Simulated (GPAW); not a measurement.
## Screening of a field by 1T-HgI2 monolayer

Aim: the dipole that a field along the normal induces in 1T-HgI2 monolayer.

Calculated with GPAW 26.7.0; GPAW, PAW setups; layer in a repeated cell with vacuum, relaxation of atoms and in-plane cell, in the first sound run; inputs show where later runs differ.

This is a report of a sequence of runs, with most program output left out.

### Step 1. The structure

The cell holds 3 atoms: 2 I and 1 Hg. Cell: a = 3.708 Å, b = 3.708 Å, c = 21.171 Å, α = 90.0°, β = 90.0°, γ = 120.0°. Vacuum lies along c.

### Step 2. Relaxing the atoms

The atoms are relaxed first, since the surface dipole, and with it the work function, follows the positions of the outer layers.

run.py

```python
import json
import numpy as np
from ase import Atoms
from ase.filters import FrechetCellFilter
from ase.optimize import BFGS
from gpaw import GPAW, PW

slab = Atoms(
    ['I', 'Hg', 'I'],
    positions=[
        [1.85398, 1.07040, 9.00000],
        [0.00000, 0.00000, 10.58553],
        [-0.00000, 2.14079, 12.17105]],
    cell=[[3.70796, 0.0, 0.0], [-1.85398, 3.21119, 0.0], [0.0, 0.0, 21.1711]],
    pbc=[True, True, True])

slab.calc = GPAW(mode=PW(600), xc='PBE', kpts={'size': (9, 9, 1), 'gamma': True},
                 occupations={'name': 'fermi-dirac', 'width': 0.05}, nbands='160%',
                 convergence={'density': 1e-05}, maxiter=200,
                 symmetry={'tolerance': 1e-3}, txt='slab.txt')
result = {}
# The in-plane cell is free; stress needs a cell that repeats along all three vectors
path = []
opt = BFGS(FrechetCellFilter(slab, mask=[1, 1, 0, 0, 0, 1]), maxstep=0.2)
opt.attach(lambda: path.append((slab.get_potential_energy(), slab.positions.tolist(), slab.get_forces().tolist())))
result['relaxed'] = bool(opt.run(fmax=0.02, steps=45))
result['path'] = path
result['cell'] = slab.cell.tolist()
print('in-plane lattice', slab.cell.cellpar().round(4)[[0, 1, 5]])
energy = slab.get_potential_energy()
fermi = slab.calc.get_fermi_level()
v = slab.calc.get_electrostatic_potential().mean((0, 1)) - fermi
n = slab.calc.get_pseudo_density().mean((0, 1))
L = slab.cell[2, 2]
z = np.arange(len(v)) * L / len(v)
low, high = slab.positions[:, 2].min(), slab.positions[:, 2].max()
below, above = np.interp([low - 6.8, high + 6.8], z, v)
slopes = [np.interp(x, z, np.gradient(v, z)) for x in (low - 6.8, high + 6.8)]
eps = np.array([[slab.calc.get_eigenvalues(k, s) for k in range(len(slab.calc.get_ibz_k_points()))]
                for s in range(slab.calc.get_number_of_spins())]) - fermi
top, bottom = eps[eps < 0].max(), eps[eps > 0].min()
dipole = slab.get_dipole_moment()[2]
print(f'energy {energy:.4f} eV, Fermi level {fermi:.4f} eV, dipole {dipole:.5f} e A')
print(f'potential 6.8 A off the faces, from the Fermi level: lower {below:.4f} eV, upper {above:.4f} eV')
print(f'slope of the potential there: lower {slopes[0]:.5f}, upper {slopes[1]:.5f} eV/A')
print(f'nearest levels on the mesh: {top:.4f} and {bottom:.4f} eV')
print('magnetic moment', round(slab.get_magnetic_moment(), 3))
result.update(energy=energy, fermi=fermi, dipole=dipole, below=below, above=above, slopes=slopes, edges=[top, bottom],
              z=z.tolist(), v=v.tolist(), n=n.tolist(), positions=slab.positions.tolist(),
              forces=slab.get_forces(apply_constraint=False).tolist(), moments=slab.get_magnetic_moments().tolist())
json.dump(result, open('result.json', 'w'))
```

The run is started by

```sh
OMP_NUM_THREADS=1 OPENBLAS_NUM_THREADS=1 python run.py
```

The job ended after 8.4 min (1 thread of AMD EPYC 7R13 (Zen 3), shared host; peak memory 0.58 GiB).

Numbers from this step:

```yaml
dipole_along_the_normal: -4.52e-4 e·Å
levels_nearest_the_fermi_level_on_the_mesh: -0.7877, 0.7751 eV from the Fermi level
```

Electrostatic potential energy of an electron (without an applied field's), less the Fermi level, planar mean against z:

```csv
z (Å),"electrostatic potential energy of an electron (without an applied field's), less the Fermi level, planar mean (eV)"
0.0,5.46
0.5,5.46
1.0,5.46
1.5,5.46
2.0,5.46
2.5,5.46
3.0,5.45
3.5,5.45
4.0,5.45
4.5,5.45
5.0,5.45
5.5,5.45
6.0,5.44
6.5,5.40
7.0,5.24
7.5,4.53
8.0,1.58
8.5,-7.25
9.0,-11.2
9.5,-2.76
10.0,-2.66
10.5,-8.49
11.0,-4.76
11.5,-1.47
12.0,-8.33
12.5,-10.6
13.0,-0.658
13.5,3.94
14.0,5.10
14.5,5.38
15.0,5.44
15.5,5.45
16.0,5.46
16.5,5.46
17.0,5.46
17.5,5.46
18.0,5.46
18.5,5.46
19.0,5.46
19.5,5.46
20.0,5.46
20.5,5.46
21.0,5.46
```

Table of pseudo valence density, planar mean by z:

z (Å), pseudo valence density, planar mean (e/Å³) and a bar:
```
      5.0       0.00 
      5.5       0.00 
      6.0       0.00 
      6.5       0.00 
      7.0       0.01 
      7.5       0.04 #
      8.0       0.15 ####
      8.5       0.21 ######
      9.0       0.15 ####
      9.5       0.27 ########
     10.0       0.38 ###########
     10.5       1.08 ##############################
     11.0       0.59 ################
     11.5       0.27 #######
     12.0       0.23 ######
     12.5       0.15 ####
     13.0       0.20 #####
     13.5       0.07 ##
     14.0       0.02 
     14.5       0.00 
     15.0       0.00 
     15.5       0.00 
     16.0       0.00
```

The relaxation lowered the energy of the cell by 3.03 eV (energies extrapolated to zero smearing; the optimiser's log prints free energies). The largest force left on a free atom is 0.0016 eV/Å.

### Step 3. The slab's potential

The work function is the vacuum plateau of the electrostatic potential less the Fermi level; a dipole layer lets the two faces have plateaus of their own.

This step: GPAW, PAW setups; slab in vacuum (GPAW 26.7.0).

The cell differs from the one that the last finished run ended in (c 21.171 → 21.480 Å).

run.py: that of step 2 with these lines changed.

```diff
@@ -3,4 +3,2 @@
 from ase import Atoms
-from ase.filters import FrechetCellFilter
-from ase.optimize import BFGS
 from gpaw import GPAW, PW
@@ -10,21 +8,14 @@
     positions=[
-        [1.85398, 1.07040, 9.00000],
-        [0.00000, 0.00000, 10.58553],
-        [-0.00000, 2.14079, 12.17105]],
-    cell=[[3.70796, 0.0, 0.0], [-1.85398, 3.21119, 0.0], [0.0, 0.0, 21.1711]],
-    pbc=[True, True, True])
+        [2.19421, 1.26683, 9.00000],
+        [0.00000, -0.00000, 10.73992],
+        [-0.00000, 2.53365, 12.47983]],
+    cell=[[4.38842, -0.0, 0.0], [-2.19421, 3.80049, 0.0], [0.0, 0.0, 21.4798]],
+    pbc=[True, True, False])
 
-slab.calc = GPAW(mode=PW(600), xc='PBE', kpts={'size': (9, 9, 1), 'gamma': True},
+slab.calc = GPAW(mode=PW(400), xc='PBE', kpts={'size': (9, 9, 1), 'gamma': True},
                  occupations={'name': 'fermi-dirac', 'width': 0.05}, nbands='160%',
                  convergence={'density': 1e-05}, maxiter=200,
+                 poissonsolver={'dipolelayer': 'xy'},
                  symmetry={'tolerance': 1e-3}, txt='slab.txt')
 result = {}
-# The in-plane cell is free; stress needs a cell that repeats along all three vectors
-path = []
-opt = BFGS(FrechetCellFilter(slab, mask=[1, 1, 0, 0, 0, 1]), maxstep=0.2)
-opt.attach(lambda: path.append((slab.get_potential_energy(), slab.positions.tolist(), slab.get_forces().tolist())))
-result['relaxed'] = bool(opt.run(fmax=0.02, steps=45))
-result['path'] = path
-result['cell'] = slab.cell.tolist()
-print('in-plane lattice', slab.cell.cellpar().round(4)[[0, 1, 5]])
 energy = slab.get_potential_energy()
```

It took 44 s on 1 thread; peak memory 0.24 GiB.

Numbers from this step:

```
dipole along the normal                    : 5.74e-4 e·Å
levels nearest the Fermi level on the mesh : -0.7864, 0.7739 eV from the Fermi level
upper work function                        : 5.455 eV
lower work function                        : 5.460 eV
upper ionisation energy                    : 6.242 eV
```

Table of electrostatic potential energy of an electron (without an applied field's), less the Fermi level, planar mean by z:

```csv
z (Å),"electrostatic potential energy of an electron (without an applied field's), less the Fermi level, planar mean (eV)"
0,5.46
1,5.46
2,5.46
3,5.46
4,5.46
5,5.46
6,5.45
7,5.32
8,2.93
9,-12.1
10,-1.52
11,-6.84
12,-5.38
13,-3.44
14,4.90
15,5.43
16,5.45
17,5.45
18,5.46
19,5.46
20,5.46
21,5.46
```

The pseudo valence density, planar mean oscillates, so the rows of the table below give means over windows of 1 Å about each position, cut where the curve ends. Its maxima inside the range that stand out by 2 % of the span (Å: e/Å³): 8.6: 0.225, 10.7: 1.16, 12.9: 0.225. Its minima: 9.0: 0.115, 12.5: 0.115.

The pseudo valence density, planar mean by z; means over each step:

z (Å), pseudo valence density, planar mean (e/Å³) and a bar:
```
        5       0.00 
        6       0.00 
        7       0.01 
        8       0.12 #####
        9       0.18 #######
       10       0.40 ################
       11       0.76 ##############################
       12       0.23 #########
       13       0.17 #######
       14       0.04 #
       15       0.00 
       16       0.00
```

The layer is gapped, so the Fermi level lies somewhere inside the gap, set by smearing and numerics, and these work functions are no property of the material; the band edges below the vacuum level are. The potential is flat to 5.4e-5 eV/Å where it is read, so the vacuum is wide enough.

### Step 4. In a field

A uniform field along the normal polarises the slab; the atoms stay fixed, so this is the electronic response alone.

run.py: that of step 3 with these lines changed.

```diff
@@ -4,2 +4,3 @@
 from gpaw import GPAW, PW
+from gpaw.external import ConstantElectricField
 
@@ -18,2 +19,3 @@
                  poissonsolver={'dipolelayer': 'xy'},
+                 external=ConstantElectricField(-0.2, [0, 0, 1]),
                  symmetry={'tolerance': 1e-3}, txt='slab.txt')
```

Wall time 3.2 min (1 thread); peak memory 0.38 GiB.

This step gave:

| Quantity | Value |
| --- | --- |
| dipole along the normal | -0.1021 e·Å |
| levels nearest the Fermi level on the mesh | -0.7855, 0.7731 eV from the Fermi level |
| potential below the slab, the applied field's own ramp left out | 4.906 eV from the Fermi level |
| potential above the slab, the applied field's own ramp left out | 6.014 eV from the Fermi level |

Table of electrostatic potential energy of an electron (without an applied field's), less the Fermi level, planar mean by z:

z (Å), electrostatic potential energy of an electron (without an applied field's), less the Fermi level, planar mean (eV) and a bar from the least value:
```
        0        5.5 #############################
        1        4.9 ############################
        2        4.9 ############################
        3        4.9 ############################
        4        4.9 ############################
        5        4.9 ############################
        6        4.9 ############################
        7        4.8 ############################
        8        2.5 ########################
        9      -12.4 
       10       -1.6 ##################
       11       -6.8 #########
       12       -5.1 ############
       13       -3.0 ###############
       14        5.4 #############################
       15        6.0 ##############################
       16        6.0 ##############################
       17        6.0 ##############################
       18        6.0 ##############################
       19        6.0 ##############################
       20        6.0 ##############################
       21        6.0 ##############################
```

Force by atom:

```csv
atom,x (eV/Å),y (eV/Å),z (eV/Å),size
I1,0.0000,0.0000,0.0297,0.0297
Hg2,0.0000,0.0000,-0.0690,0.0690
I3,0.0000,0.0000,0.0391,0.0391
```

The dipole is now -0.102 e Å, against 5.7e-4 in the run without a field.

### Step 5. Field on

run.py: that of step 4 with these lines changed.

```diff
@@ -19,3 +19,3 @@
                  poissonsolver={'dipolelayer': 'xy'},
-                 external=ConstantElectricField(-0.2, [0, 0, 1]),
+                 external=ConstantElectricField(-0.1, [0, 0, 1]),
                  symmetry={'tolerance': 1e-3}, txt='slab.txt')
```

It took 3.3 min on 1 thread; peak memory 0.38 GiB.

This step gave:

| Property | Result |
| --- | --- |
| dipole along the normal | -0.05106 e·Å |
| levels nearest the Fermi level on the mesh | -0.7862, 0.7737 eV from the Fermi level |
| potential below the slab, the applied field's own ramp left out | 5.181 eV from the Fermi level |
| potential above the slab, the applied field's own ramp left out | 5.735 eV from the Fermi level |

Electrostatic potential energy of an electron (without an applied field's), less the Fermi level, planar mean against z:

```csv
z (Å),"electrostatic potential energy of an electron (without an applied field's), less the Fermi level, planar mean (eV)"
0.0,5.46
0.5,5.18
1.0,5.18
1.5,5.18
2.0,5.18
2.5,5.18
3.0,5.18
3.5,5.18
4.0,5.18
4.5,5.18
5.0,5.18
5.5,5.18
6.0,5.17
6.5,5.15
7.0,5.05
7.5,4.61
8.0,2.69
8.5,-4.07
9.0,-12.3
9.5,-5.14
10.0,-1.58
10.5,-7.12
11.0,-6.82
11.5,-1.37
12.0,-5.26
12.5,-11.9
13.0,-3.24
13.5,3.31
14.0,5.16
14.5,5.60
15.0,5.70
15.5,5.73
16.0,5.73
16.5,5.73
17.0,5.73
17.5,5.73
18.0,5.74
18.5,5.74
19.0,5.74
19.5,5.74
20.0,5.74
20.5,5.74
21.0,5.74
```

The dipole is now -0.0511 e Å, against 5.7e-4 in the run without a field.

### Step 6. Field on

run.py: that of step 5 with these lines changed.

```diff
@@ -19,3 +19,3 @@
                  poissonsolver={'dipolelayer': 'xy'},
-                 external=ConstantElectricField(-0.1, [0, 0, 1]),
+                 external=ConstantElectricField(-0.05, [0, 0, 1]),
                  symmetry={'tolerance': 1e-3}, txt='slab.txt')
```

It took 2.6 min on 1 thread; peak memory 0.37 GiB.

### Step 7. In a field

run.py: that of step 6 with these lines changed.

```diff
@@ -19,3 +19,3 @@
                  poissonsolver={'dipolelayer': 'xy'},
-                 external=ConstantElectricField(-0.05, [0, 0, 1]),
+                 external=ConstantElectricField(0.05, [0, 0, 1]),
                  symmetry={'tolerance': 1e-3}, txt='slab.txt')
```

The job ended after 2.7 min (1 thread; peak memory 0.37 GiB).

### Step 8. In a field

run.py: that of step 7 with these lines changed.

```diff
@@ -19,3 +19,3 @@
                  poissonsolver={'dipolelayer': 'xy'},
-                 external=ConstantElectricField(0.05, [0, 0, 1]),
+                 external=ConstantElectricField(0.1, [0, 0, 1]),
                  symmetry={'tolerance': 1e-3}, txt='slab.txt')
```

The job ended after 3.1 min (1 thread; peak memory 0.38 GiB).

The dipole is now 0.0511 e Å, against 5.7e-4 in the run without a field.

### Step 9. Field on

run.py: that of step 8 with these lines changed.

```diff
@@ -19,3 +19,3 @@
                  poissonsolver={'dipolelayer': 'xy'},
-                 external=ConstantElectricField(0.1, [0, 0, 1]),
+                 external=ConstantElectricField(0.2, [0, 0, 1]),
                  symmetry={'tolerance': 1e-3}, txt='slab.txt')
```

Run time: 2.9 min. Hardware: 1 thread; peak memory 0.38 GiB.

Electrostatic potential energy of an electron (without an applied field's), less the Fermi level, planar mean against z:

```csv
z (Å),"electrostatic potential energy of an electron (without an applied field's), less the Fermi level, planar mean (eV)"
0.0,5.46
0.5,6.01
1.0,6.01
1.5,6.01
2.0,6.01
2.5,6.01
3.0,6.01
3.5,6.01
4.0,6.01
4.5,6.01
5.0,6.01
5.5,6.01
6.0,6.00
6.5,5.98
7.0,5.86
7.5,5.39
8.0,3.41
8.5,-3.46
9.0,-11.8
9.5,-4.80
10.0,-1.39
10.5,-7.05
11.0,-6.88
11.5,-1.57
12.0,-5.61
12.5,-12.3
13.0,-3.85
13.5,2.59
14.0,4.38
14.5,4.79
15.0,4.88
15.5,4.90
16.0,4.90
16.5,4.91
17.0,4.91
17.5,4.91
18.0,4.91
18.5,4.91
19.0,4.91
19.5,4.91
20.0,4.91
20.5,4.91
21.0,4.91
```

The dipole is now 0.102 e Å, against 5.7e-4 in the run without a field.

### Step 10. In a field

run.py: that of step 9 with these lines changed.

```diff
@@ -19,3 +19,3 @@
                  poissonsolver={'dipolelayer': 'xy'},
-                 external=ConstantElectricField(0.2, [0, 0, 1]),
+                 external=ConstantElectricField(0.3, [0, 0, 1]),
                  symmetry={'tolerance': 1e-3}, txt='slab.txt')
```

It took 3.1 min on 1 thread; peak memory 0.38 GiB.

The dipole is now 0.153 e Å, against 5.7e-4 in the run without a field.

### Step 11. The series

The members are put on one axis.

This step: induced dipole against applied field (GPAW 26.7.0).

Table of dipole along the normal by field:

```csv
field (V/Å),dipole along the normal (e·Å)
-0.200,-0.102
-0.100,-0.0511
-0.050,-0.0255
0.000,5.7e-4
0.050,0.0255
0.100,0.0511
0.200,0.102
0.300,0.153
```

### Step 12. A changed run

One more run, with changed settings.

This step: GPAW, PAW setups; slab in vacuum (GPAW 26.7.0).

run.py: that of step 10 with these lines changed.

```diff
@@ -4,3 +4,2 @@
 from gpaw import GPAW, PW
-from gpaw.external import ConstantElectricField
 
@@ -13,3 +12,3 @@
     cell=[[4.38842, -0.0, 0.0], [-2.19421, 3.80049, 0.0], [0.0, 0.0, 21.4798]],
-    pbc=[True, True, False])
+    pbc=[True, True, True])
 
@@ -17,5 +16,4 @@
                  occupations={'name': 'fermi-dirac', 'width': 0.05}, nbands='160%',
-                 convergence={'density': 1e-05}, maxiter=200,
+                 convergence={'density': 1e-05}, maxiter=50,
                  poissonsolver={'dipolelayer': 'xy'},
-                 external=ConstantElectricField(0.3, [0, 0, 1]),
                  symmetry={'tolerance': 1e-3}, txt='slab.txt')
```

Run time: 1.9 s. Hardware: 1 thread; peak memory 0.15 GiB.

The input was rejected at the start.

The fault put into the input: a dipole layer in a cell that repeats along the normal (pbc_z = true).

### Step 13. Results

```
work function, both faces (Fermi level placed in the gap by the smearing)        : 5.46 eV
ionisation energy from the upper face (highest filled level on the mesh)         : 6.24 eV
electron affinity from the upper face (lowest empty Kohn-Sham level on the mesh) : 4.68 eV
dipole along the normal                                                          : 5.7e-4 e Å, near the numerical noise
induced dipole per field                                                         : 0.511 e Å per V/Å
out-of-plane polarisability per area, α/(ε0 A)                                   : 5.54 Å
```

In words: The field induces 0.511 e Å per V/Å, a polarisable thickness α/(ε0 A) of 5.54 Å beside 3.48 Å between the outermost nuclei. A perfect conductor would give the distance between its two image planes; a dielectric of thickness t gives t(1 - 1/ε). The levels nearest the Fermi level on the mesh lie 1.56 eV apart, so the slab is gapped there: the smearing puts the Fermi level inside the gap, and from either face the ionisation energy is the work function plus 0.79 eV. Both are Kohn-Sham levels on the mesh, and semilocal gaps are too small, so the affinity tends to come out too large and the ionisation energy too small. The induced dipole is linear in the field over this range. The starting lattice was a guess from atomic radii; the relaxation moved it by 18 %. With elements this heavy, spin-orbit coupling can move band edges by tenths of an eV. The small printed dipole stands for a step of -6.2 meV from the lower to the upper face, and the probes find -4.7 meV; values this small are near the numerical noise of both. The layer's cell and atoms come from the relaxation; spin-orbit coupling and temperature are left out.

[Logs are printed without paths, hosts, clocks, repeated set-up lines and the standing remarks that a program may print on its own settings, such as how far it seeks lower states.]

[Hosts, paths, dates, database ids (printed as entryN), source tags and the programs' standing remarks are cut or masked in the printed files.]
